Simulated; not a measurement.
# Mo(100) film, 3 layers, adrow C: surface scattering, part 2 of 2

How does Mo(100) film, 3 layers, adrow C scatter electrons that run along the film?

unnamed code; plane-wave DFT, PBE, PAW files; relaxation of the atoms about the surface defect; PAW set soft_1 (the session's first sound run).

So far. Step 2 (Relaxing about the defect): The largest force component on a free atom ends at 0.022 eV/Å, under the tolerance of 0.03, after 7 steps.

### Step 3. Transmission along the film

The film far from the defect is the lead. The first vector holds vacuum and takes one k-point. Energies from -0.05 to 0.05 eV in steps of 0.05 eV are too few for the program's thermal sum, so it prints no conductance; for a metal the transmission near the Fermi level serves, at a fraction of the cost.

This step: plane-wave DFT, PBE, PAW files; ballistic transport by layer matching (Landauer), zero bias; PAW set soft_1.

input.yaml

```yaml
crystal:
  lattice:
    - [15.7205, 0.0, 0.0]
    - [0.0, 3.147, 0.0]
    - [0.0, 0.0, 37.764]
  atoms:
    - { symbol: Mo, position: [0.2862504373, 0.0, 0.0] }
    - { symbol: Mo, position: [0.3863426736, 0.5, 0.0416666667] }
    - { symbol: Mo, position: [0.4864349098, 0.0, 0.0] }
    - { symbol: Mo, position: [0.2862504373, 0.0, 0.0833333333] }
    - { symbol: Mo, position: [0.3863426736, 0.5, 0.125] }
    - { symbol: Mo, position: [0.4864349098, 0.0, 0.0833333333] }
    - { symbol: Mo, position: [0.2862504373, 0.0, 0.1666666667] }
    - { symbol: Mo, position: [0.3863426736, 0.5, 0.2083333333] }
    - { symbol: Mo, position: [0.4864349098, 0.0, 0.1666666667] }
    - { symbol: Mo, position: [0.2862504373, 0.0, 0.25] }
    - { symbol: Mo, position: [0.3863426736, 0.5, 0.2916666667] }
    - { symbol: Mo, position: [0.4864349098, 0.0, 0.25] }
    - { symbol: Mo, position: [0.2862504373, 0.0, 0.3333333333] }
    - { symbol: Mo, position: [0.3779089457, 0.5, 0.3745485965] }
    - { symbol: Mo, position: [0.4730796549, 0.0, 0.3347396848] }
    - { symbol: Mo, position: [0.2862504373, 0.0, 0.4166666667] }
    - { symbol: Mo, position: [0.3655909975, 0.5, 0.4583037787] }
    - { symbol: Mo, position: [0.4784509293, 0.0, 0.4208158864] }
    - { symbol: Mo, position: [0.2862504373, 0.0, 0.5] }
    - { symbol: Mo, position: [0.3785034238, 0.5, 0.5418370597] }
    - { symbol: Mo, position: [0.4789368774, 0.0, 0.4955158169] }
    - { symbol: Mo, position: [0.2862504373, 0.0, 0.5833333333] }
    - { symbol: Mo, position: [0.3794467611, 0.5, 0.6251643713] }
    - { symbol: Mo, position: [0.471025636, 0.0, 0.5815649548] }
    - { symbol: Mo, position: [0.2862504373, 0.0, 0.6666666667] }
    - { symbol: Mo, position: [0.3863426736, 0.5, 0.7083333333] }
    - { symbol: Mo, position: [0.4742410441, 0.0, 0.6674776788] }
    - { symbol: Mo, position: [0.2862504373, 0.0, 0.75] }
    - { symbol: Mo, position: [0.3863426736, 0.5, 0.7916666667] }
    - { symbol: Mo, position: [0.4864349098, 0.0, 0.75] }
    - { symbol: Mo, position: [0.2862504373, 0.0, 0.8333333333] }
    - { symbol: Mo, position: [0.3863426736, 0.5, 0.875] }
    - { symbol: Mo, position: [0.4864349098, 0.0, 0.8333333333] }
    - { symbol: Mo, position: [0.2862504373, 0.0, 0.9166666667] }
    - { symbol: Mo, position: [0.3863426736, 0.5, 0.9583333333] }
    - { symbol: Mo, position: [0.4864349098, 0.0, 0.9166666667] }
    - { symbol: C, position: [0.5055204817, 0.5, 0.4581736344] }
kpoints:
  mp_grid: { grid: [1, 10, 1] }
hamiltonian:
  xc: pbe
  pseudopotentials: { kind: paw, paw: { folder: soft_1 } }
scf:
  occupations: { method: fermi_dirac, width: 0.1 }
output:
  transmission: { leads: [[0, 3]], kmesh: [1, 20], e_range: [-0.05, 0.05], de: 0.05 }
  write_potential: true
  write_density: true
  volumetric_format: npy
  elf: true
```

Launch:

```console
> dft run input.yaml --threads 8 --pin off --max-ram 15360MiB --backend cpu --events-out ev --progress --plain --runs-dir out
```

Numbers of over 12 decimals in the logs are rounded to 6 here.

The log of the run:

```text
[...]
Crystal: 37 atoms, lattice volume = 1868.276 Å³
Basis set: ecut = 420 eV, 36609 PW (Γ)
Bands: 305, of which v1, the nominal top of the filled ones, is band 254 counted from 1 (253 counted from 0)
Symmetry: 2 space group operations
[...]
k-points: 6 of 10
[...]
SCF iter   1: F=—  HF=-178659.469774 eV  |F-HF|=—  |Δ(HF+E_count)|=         —  Δρ=6.32e-2  dr2=3.12e2  ethr=3.10e-3  ⟨swp⟩=10.2  Hψ=8297  notcnv=0
[...]
SCF iter  13: F=-178619.325937 eV  HF=-178619.325937 eV  |F-HF|=4.07e-9  |Δ(HF+E_count)|=   1.81e-8  Δρ=6.13e-7  dr2=1.12e-8  ethr=1.97e-11  ⟨swp⟩=11.3  Hψ=4695  notcnv=0
SCF 1 converged in 13 iterations: F = -178619.325937 eV  dr2 = 1.12e-8
[...]
transmission: 84 of 803 steps passed
transmission: 164 of 803 steps passed
[...]
transmission: 803 of 803 steps passed
WARN: The input density's exchange-correlation potential varies sharply where the density is thin. Do not read a vacuum level from v_tot or v_xc, or from such a field of the output density. On a cell that repeats whose density bears no net charge and no dipole along the vacuum's axis use v_es (v_loc + v_h of the components); under efield.dipole_correction with no amplitude use v_es + v_field, which holds any external [...]
SCF converged after 13 iterations
the last check of whether an eigenvalue changes by more than its tolerance under the output density was not made (no_room)
Free energy (F): -178619.325937 eV
[...]
Internal energy: -178617.311526 eV  (E = F + TS)
E sigma→0 (E₀):  -178618.318732 eV
Entropy (-TS):   -2.014411 eV (-54.444 meV/atom)
Fermi energy:    3.706017 eV
[...]
--- Band table (eV; the first three rows and the last of 6) ---
  k-point 0: bands = [... 250 lower, 3.5891, 3.6419, 3.6611, 3.6895, 3.6935, 3.7394, 3.7758, 3.7772, ... 47 higher]
  k-point 1: bands = [... 250 lower, 3.4418, 3.4763, 3.5263, 3.5494, 3.5813, 3.5844, 3.6081, 3.6310, ... 47 higher]
  k-point 2: bands = [... 250 lower, 3.3761, 3.4141, 3.4334, 3.4843, 3.5393, 3.5504, 3.6099, 3.6349, ... 47 higher]
  k-point 5: bands = [... 250 lower, 4.1660, 4.1839, 4.1977, 4.2075, 4.2568, 4.2739, 4.2998, 4.3114, ... 47 higher]
--- Transmission ---
  basis      : 443 plane waves across, 73 finite elements along
  points     : 11, standing for a mesh of 1 x 20
  energies   : 3 from -0.050000 to 0.050000 eV about the Fermi level, 0.050000 eV apart; the leads are filled to 0.000000 eV, and channels, transmission and decay are at 0.000000 eV
  crystal 0  : Mo3, at the sites [0, 3], period 3.1470 Å, over 23.08 Å; its Hamiltonian steps by up to 0.9 meV
    offset         : up to 0.0000 Å between an atom of the period and one for which it stands
    channels       : 3.850000e0 a spin
    conductance    : none, the energies end too early or step too widely for 300 K: set another output.transmission.e_range or a lower de, or, where they end at an eighth of basis.ecutwfc, a higher one
  junction   : crystal 0 to crystal 0, 1.48 to 36.10 Å
    transmission   : 1.698950e0 a spin
[...]
```

It took 6.3 min on 8 threads of Intel Xeon at 2.70GHz, shared host; peak memory 11 GiB; 42 min of CPU time.

Numbers from this step:

```
free energy                                    : -178619.3259 eV
energy at zero smearing                        : -178618.3187 eV
Fermi energy                                   : 3.706 eV
cell area                                      : 49.47 Å²
transmission per spin nearest the Fermi level  : 1.699
open channels per spin nearest the Fermi level : 3.85
step of the lead's potential                   : 0.9 meV
```

Per spin. Transmission, zone mean against energy, zero at the Fermi level:

```
energy (eV)  transmission, zone mean
    -0.0500                     1.48
     0.0000                     1.70
     0.0500                     1.94
```

Per spin. Table of open channels, zone mean, lead by energy, zero at the Fermi level:

```
energy (eV)  open channels, zone mean, lead
    -0.0500                             3.6
     0.0000                            3.85
     0.0500                            4.15
```

Valence density in the ca plane at fractional y = 0.500, with atoms of Mo and C within 0.2 Å of it. It is the smooth field of the valence electrons, not physical close to the nuclei.

Ten steps, logarithmic in the rise over the least value, from '0' (0.0 e/Å³) to '9' (6.7 e/Å³), each cell a mean:
```
00000000000000000000000000000000000000000000
00000000000000000000000000000000000000000000
00000000000000000000000000000000000000000000
00000000000000000000000000000000000000000000
00000000000000000000000000000000000000000000
00000000000000000000000000000000000000000000
00000000000000000000000000000000000000000000
00000000000000000000000000000000000000000000
00000000000000000000000000000000000000000000
00000000000000000000001111000000000000000000
11111110111111000111123444321110000111100000
22222211122222111122345666532221111222211111
33333333333333222223345665433322223333322222
43334677643334676433334555433345665433346765
63335899853347999743347998633368998533479997
53334788743346898643347998643357997533368986
33333333333333444333334565433334444333334443
22222222222222222222222222222222222222222222
11111111111111111111111111111111111111111111
00000000000000000000000000000000000000000000
00000000000000000000000000000000000000000000
00000000000000000000000000000000000000000000
00000000000000000000000000000000000000000000
00000000000000000000000000000000000000000000
```
Columns run along c (16.0 Å, from fractional 0.23 to 0.65 of the cell), rows up along a (15.7 Å). Atoms in or near the plane, at fractional coordinates: Mo at (0.29, 0.39), Mo at (0.37, 0.38), Mo at (0.46, 0.37), Mo at (0.54, 0.38), Mo at (0.63, 0.38), C at (0.46, 0.51).

ELF in the ca plane at fractional y = 0.500, with atoms of Mo and C within 0.2 Å of it. It is the smooth field of the valence electrons, not physical close to the nuclei.

Values, 13 rows by 16 columns, each cell a mean:
```
0.00 0.00 0.00 0.00 0.00 0.00 0.00 0.00 0.00 0.00 0.00 0.00 0.00 0.00 0.00 0.00
0.00 0.00 0.00 0.00 0.00 0.00 0.00 0.00 0.00 0.00 0.00 0.00 0.00 0.00 0.00 0.00
0.00 0.00 0.00 0.00 0.00 0.00 0.00 0.00 0.00 0.00 0.00 0.00 0.00 0.00 0.00 0.00
0.01 0.01 0.01 0.01 0.01 0.01 0.01 0.00 0.00 0.00 0.01 0.01 0.01 0.00 0.01 0.01
0.12 0.11 0.09 0.07 0.06 0.06 0.07 0.05 0.08 0.07 0.06 0.07 0.06 0.06 0.06 0.07
0.30 0.31 0.26 0.25 0.24 0.23 0.26 0.36 0.61 0.56 0.28 0.26 0.24 0.26 0.24 0.23
0.38 0.39 0.33 0.38 0.37 0.35 0.40 0.44 0.52 0.62 0.38 0.38 0.38 0.38 0.37 0.35
0.31 0.33 0.52 0.34 0.33 0.47 0.36 0.30 0.44 0.36 0.31 0.43 0.42 0.33 0.40 0.45
0.34 0.34 0.44 0.34 0.33 0.47 0.36 0.34 0.51 0.43 0.35 0.42 0.42 0.33 0.40 0.44
0.37 0.37 0.36 0.36 0.39 0.34 0.34 0.39 0.34 0.39 0.36 0.33 0.37 0.37 0.36 0.37
0.27 0.27 0.24 0.25 0.28 0.24 0.22 0.22 0.22 0.22 0.23 0.22 0.25 0.27 0.24 0.26
0.08 0.08 0.08 0.07 0.08 0.08 0.07 0.05 0.04 0.05 0.06 0.07 0.07 0.07 0.07 0.08
0.01 0.01 0.01 0.01 0.01 0.01 0.01 0.01 0.00 0.00 0.01 0.01 0.01 0.01 0.01 0.01
```
Columns run along c (16.0 Å, from fractional 0.23 to 0.65 of the cell), rows up along a (15.7 Å). Atoms in or near the plane, at fractional coordinates: Mo at (0.29, 0.39), Mo at (0.37, 0.38), Mo at (0.46, 0.37), Mo at (0.54, 0.38), Mo at (0.63, 0.38), C at (0.46, 0.51).

Electrostatic potential energy in the ca plane at fractional y = 0.500, with atoms of Mo and C within 0.2 Å of it. With pseudopotentials it is smooth inside the atoms' cores, unlike the true potential.

Values in eV, 13 rows by 16 columns, each cell a mean:
```
  8   8   8   8   8   8   8   8   8   8   8   8   8   8   8   8
  8   8   8   8   8   8   8   8   8   8   8   8   8   8   8   8
  8   8   8   8   8   8   8   8   8   8   8   8   8   8   8   8
  8   8   8   8   8   8   8   8   8   8   8   8   8   8   8   8
  8   8   8   8   8   8   8   8   8   8   8   8   8   8   8   8
  7   7   8   7   7   8   8   7   1   5   7   8   8   7   8   8
  5   5   5   5   5   6   6   4 -26 -11   5   6   6   5   6   6
 -4  -8 -36  -9  -2 -30 -11   2 -21 -12   3 -24 -23   3 -19 -27
 -1  -3 -26  -5  -2 -31 -12   0 -35 -23   3 -24 -22   3 -18 -26
  5   6   7   6   5   6   6   5   5   5   5   6   6   5   6   6
  7   7   8   7   7   8   7   7   8   8   7   8   8   7   8   8
  8   8   8   8   8   8   8   8   8   8   8   8   8   8   8   8
  8   8   8   8   8   8   8   8   8   8   8   8   8   8   8   8
```
Columns run along c (16.0 Å, from fractional 0.23 to 0.65 of the cell; values clipped at the 3rd and 97th percentile), rows up along a (15.7 Å). Atoms in or near the plane, at fractional coordinates: Mo at (0.29, 0.39), Mo at (0.37, 0.38), Mo at (0.46, 0.37), Mo at (0.54, 0.38), Mo at (0.63, 0.38), C at (0.46, 0.51).

Over the solved energies the transmission per spin lies between 1.48 and 1.94, out of 3.87 channels of the lead on average (up to 4.15).

### Step 4. Share that passes

This step: plane-wave DFT, PBE, PAW files; ballistic transport by layer matching (Landauer), zero bias; share of the film's channels that pass the defect (the area holds the vacuum); PAW set soft_1.

This step gave:

```yaml
t_over_the_leads_mean_channel_count: 0.4413
```

Averaged over the energies near the Fermi level, 44.1 % of the channels pass.

### Step 5. Outcome

| Item | Value |
| --- | --- |
| share of the film's channels that pass | 0.441 |

**Reading.** 44 % of the film's channels pass the defect. The film is 3 layers thick, so the defect disturbs a good part of its section. It runs straight across the current without end, so the wavevector along it is kept. Only atoms near the defect are relaxed, while the rest of the face keeps bulk spacings, so part of the reflection may come from that relaxed patch.

[Logs are printed without paths, hosts, clocks, repeated set-up lines and the standing remarks that a program may print on its own settings, such as how far it seeks lower states.]

[Hosts, paths, dates, database ids (printed as entryN), source tags and the programs' standing remarks are cut or masked in the printed files.]
